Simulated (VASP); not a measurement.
# Penn-model dielectric constant and average gap of hypothetical cubic CdCuCl₃

## What is wanted

The electronic dielectric constant sets the refractive index of a transparent material below its absorption edge, and the screening of charges by its electrons. For a compound with no measured optical data it is tempting to estimate it from the electron density and one prominent absorption peak. This memo tests that shortcut on CdCuCl₃, and asks which average gap the model would need to match a full calculation.

The compound is hypothetical: an ordered model cell made by filling the sites of the cubic CsCdCl₃ structure (Pm-3m) with other elements. Starting structures of one or more of the runs came from the Crystallography Open Database. Cubic symmetry makes the dielectric tensor a single number.

## The model

Two exact relations constrain the absorption spectrum ε₂(ω). The Kramers-Kronig relation at zero frequency is

ε₁(0) = 1 + (2/π) ∫ ε₂(ω) dω/ω

and the f-sum rule, applied here to the valence electrons alone, is

∫ ω ε₂(ω) dω = (π/2) ω_p²

The first approximation puts all the absorption at one energy E_P. The sum rule fixes the strength of that line, and the first relation then gives

ε = 1 + (ħω_p/E_P)²

Penn's model treats the valence electrons as nearly free, with one isotropic gap on a spherical zone boundary. This reduces the polarisability by a factor A:

ε = 1 + A (ħω_p/E_P)²

A = 1 − x + x²/3, with x = E_P/4E_F

The factor tends to 1 when the gap is small beside the Fermi energy. The remaining choice is E_P, which is first set equal to E₂, the energy of the highest peak of ε₂.

| quantity | symbol | value | unit | origin |
| --- | --- | --- | --- | --- |
| volume of the cell | V | 132.1 | Å³ | from the cell |
| valence electrons in the cell: 1 Cd × 2 + 1 Cu × 1 + 3 Cl × 7 (filled d shells not counted) | N | 24 | – | counted from the periodic table |
| residual pressure of the cell at this level | p | −0.10 | GPa | computed [1] |
| k-point mesh of the calculation | k | 8×8×8 | – | setting of the run |
| Lorentzian broadening of the spectrum | η | 0.1 | eV | setting of the run |
| photon energy of the highest peak of ε₂ | E_2 | 6.557 | eV | computed [1] |
| least direct gap | E_g^dir | 1.244 | eV | computed [1] |
| electronic dielectric constant, sum over all computed transitions | ε_∞ | 3.748 | – | computed [1] |

[1] Computed: VASP 6.6.1, plane waves and PAW, Kohn-Sham DFT, r2SCAN.

Constants: ħ^2/2m_0 = 3.81 eV Å²; e^2/4πε_0 = 14.4 eV Å.

## Working

The residual pressure enters no step. In the optics run itself it is about −0.05 GPa, smaller than the tabulated value, and either is negligible here.

The valence-electron density is

n = N/V = 24/132.1 Å³ = 0.1817 Å⁻³

The plasma energy follows from

(ħω_p)² = 8πn (e²/4πε₀)(ħ²/2m₀)

ħω_p = √(8π × 0.1817 Å⁻³ × 14.4 eV Å × 3.81 eV Å²) = 15.83 eV

The lengths cancel under the root and leave eV². The Fermi wavenumber and energy of the same electrons, taken as free, are

k_F = (3π²n)^(1/3) = (3π² × 0.1817 Å⁻³)^(1/3) = 1.752 Å⁻¹

E_F = (ħ²/2m₀) k_F² = 3.81 eV Å² × (1.752 Å⁻¹)² = 11.69 eV

With the peak energy as the gap,

x = 6.557/(4 × 11.69) = 0.1402

A = 1 − 0.1402 + 0.1402²/3 = 0.8664

The single oscillator and Penn's model then give

ε₁osc = 1 + (15.83/6.557)² = 6.828

ε_Penn = 1 + 0.8664 × (15.83/6.557)² = 6.050

For the inverse question, the computed ε∞ is put into the one-oscillator formula:

E_P = ħω_p/√(ε∞ − 1) = 15.83 eV/√(3.748 − 1) = 9.549 eV

E_P/E_g^dir = 9.549/1.244 = 7.68

This E_P leaves out the factor A. With A kept, the gap must satisfy

E = √A(E) × 9.549 eV

Starting from 9.549 eV, computing A from the current E and repeating, the value settles at roughly 8.7 eV. That is the gap Penn's full formula needs.

| step | symbol | value | unit |
| --- | --- | --- | --- |
| valence-electron density | n | 0.1817 | 1/Å³ |
| free-electron plasma energy | ħω_p | 15.83 | eV |
| Fermi wavenumber of the valence electrons | k_F | 1.752 | 1/Å |
| free-electron Fermi energy | E_F | 11.69 | eV |
| ratio of gap to four Fermi energies | x | 0.1402 | – |
| Penn's correction factor | A | 0.8664 | – |
| one-oscillator estimate | ε_1osc | 6.828 | – |
| Penn's estimate | ε_Penn | 6.050 | – |
| average gap that reproduces the computed dielectric constant with one oscillator | E_P | 9.549 | eV |
| that average gap over the least direct gap | E_P/E_g^dir | 7.68 | – |

| quantity | model | reference value | unit | model less reference |
| --- | --- | --- | --- | --- |
| dielectric constant by Penn's model, against the program's sum over transitions (independent particles, no local fields) | 6.050 | 3.748 (a) | – | +2.30 (+61 %) |
| average gap against the position of the highest ε₂ peak | 9.549 | 6.557 (a) | eV | +2.99 (+46 %) |

(a) Full calculation, as in [1].

## Why the peak gives too large a value

The reference is a sum over independent-particle transitions without local fields, computed with the r2SCAN functional. Penn's estimate exceeds it by 2.30, or 61 %. The second comparison restates the miss of the one-oscillator estimate, without the factor A, as an energy and is not an independent test.

The main cause can be argued from the two integral relations. Dividing one by the other shows that E_P² is the mean of the squared transition energy, weighted by ε₂/ω. Absorption above the main peak therefore pulls E_P upwards, and a model that places all the strength at the peak overstates the response.

Part of this high-lying strength belongs to the chlorine 3s electrons, which supply 6 of the 24 electrons but lie far below the upper valence bands. Removing them altogether, with A kept fixed, would lower ε_Penn by roughly 1.3, somewhat more than half of the miss. The rest points to strength of the other valence electrons above the peak.

Other causes are smaller or have the wrong sign:

- The peak position may shift by some tenths of an eV with k-point sampling, because the broadening is narrow. A shift of 0.3 eV changes ε_Penn by about 0.5.
- The filled d shells are left out of N. Including them would raise the estimate further.
- The finite number of empty bands leaves a small positive part out of the reference, too little to close the difference.

The functional does not explain the miss, since peak and reference come from the same band structure. It does affect the reference as a prediction: semilocal transition energies lie too low, which by itself makes the computed ε∞ too large. In copper(I) halides this error is marked, so the least direct gap, and with it the ratio 7.68, should not be taken as reliable.

## Answer for use

Penn's model with the strongest peak as its gap gives 6.05, which should not be used for design. The computed value, about 3.7, is the better figure for this model cell. Matching it takes a gap of about 9.5 eV with one oscillator, or roughly 8.7 eV with Penn's factor. Either is a fitted average and predicts no absorption edge.

A better value would need local fields, more empty bands and a hybrid-functional or quasiparticle band structure. The structure also needs a test of its stability: whichever metal takes the large caesium site is much smaller than caesium, so a distortion of the cubic cell is likely. If a sample can be made, the refractive index measured in the transparent range, well above the lattice vibrations, would settle the matter.

## The limiting input

The average gap limits the estimate. At fixed density, ε − 1 varies as A/E_P², slightly more steeply than the inverse square, so a gap 10 % too low makes ε − 1 rather more than 20 % too high. Here the peak lies about 2 eV below the gap that Penn's formula needs, several times the sampling doubt.

For the inverted one-oscillator gap the weak input is the electron count, since E_P varies as √N. Counting the ten copper 3d electrons would raise it by roughly a fifth.

Wall times in the study that this comes from, which may hold more runs than are used here (VASP, r2SCAN, CdCuCl3, 5 atoms, cutoff 400 eV), all on 2 MPI ranks of AMD EPYC 7R43 (Zen 3), shared host:

| run | k-mesh | wall time |
| --- | --- | --- |
| cell relaxation | 5×5×5 | 77 s |
| SCF and optical response | 8×8×8 | 8.6 min |
